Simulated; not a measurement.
## puckered GeS bilayer, AB: dipole of the cell against applied field, fitted and tested on a withheld row

System: puckered GeS bilayer, AB, 4 Ge and 4 S in the cell. Cell as run: a = 4.295, b = 3.693, c = 25.968 Å, angles 90.0, 90.0, 90.0°, 8 atoms. From the study “Puckered GeS bilayer (AB) in a perpendicular field”.

Method: plane-wave DFT, PBE-D3(BJ), built-in PAW; response to a field along the normal, atoms held. The program's warnings: dispersion switch in reach and xc potential rough in thin density. Semilocal functionals give gaps that are too small, and excitons are not included. Spin-orbit coupling is left out.

The table, with one value held back:

```tsv
applied field (V/Å)	dipole of the cell (e·Å)
-0.4	-0.3426
-0.3	-0.2569
-0.2	-0.1712
-0.1	?
-0.05	-0.0428
0	0.0000
0.05	0.0428
0.1	0.0856
0.2	0.1712
0.3	0.2569
0.4	0.3426
```

**Question.** Choose a law, fit it, and give the withheld dipole of the cell (applied field = -0.1 V/Å).

**Law.** In a weak field the induced dipole is proportional to the field, so the points should lie on a straight line whose intercept is the permanent dipole. In symbols, p = c0 + c1 F, with dipole of the cell in e·Å.

**Fit.** Least squares on 10 rows: the means are 0.01 for F and 0.00856 for the value; the sums about the means are Sxx = 0.594 and Sxy = 0.508684. So c1 = Sxy/Sxx = 0.85637 and c0 = 0.00856 − c1 × 0.01 = -3.7037e-6.

```tsv
applied field (V/Å)	computed	fit	computed − fit
-0.4	-0.3426	-0.34255	-0.00005
-0.3	-0.2569	-0.25691	0.00001
-0.2	-0.1712	-0.17128	0.00008
-0.05	-0.0428	-0.04282	0.00002
0	0.0000	0.00000	0.00000
0.05	0.0428	0.04281	-0.00001
0.1	0.0856	0.08563	-0.00003
0.2	0.1712	0.17127	-0.00007
0.3	0.2569	0.25691	-0.00001
0.4	0.3426	0.34254	0.00006
```

The slope, 0.856 e Å²/V, is the response of the cell; times 14.40 eV Å it is a polarisability volume α of 12.3 Å³. Over the cell's area of 15.86 Å², 4πα/A = 9.77 Å, which in a slab model is d (1 − 1/ε).

**Prediction.** At applied field = -0.1 V/Å the law predicts -0.08564 e·Å. The computed value is -0.0856 e·Å, within one unit of its last digit of the prediction. The row lies between fitted rows, so this is an interpolation. The miss is of the size of the rounding of the printed values.

Wall times in the study that this comes from, which may hold more runs than are used here (PBE-D3(BJ), GeS, 8 atoms, k-mesh 10×12×1, cutoff 420 eV), all on 4 threads of AMD EPYC 9R14 (Zen 4), shared host:

| run | runs | wall time |
| --- | --- | --- |
| SCF, bands and DOS | 1 | 25 s |
| SCF and bands | 10 | 27 to 30 s each |

[Logs are printed without paths, hosts, clocks, repeated set-up lines and the standing remarks that a program may print on its own settings, such as how far it seeks lower states.]

[Hosts, paths, dates, database ids (printed as entryN), source tags and the programs' standing remarks are cut or masked in the printed files.]

[Maps of the electrostatic potential energy from the program leave out the sawtooth potential of an applied field or a dipole correction, so their vacuum need not be flat; planar profiles and work functions include it.]
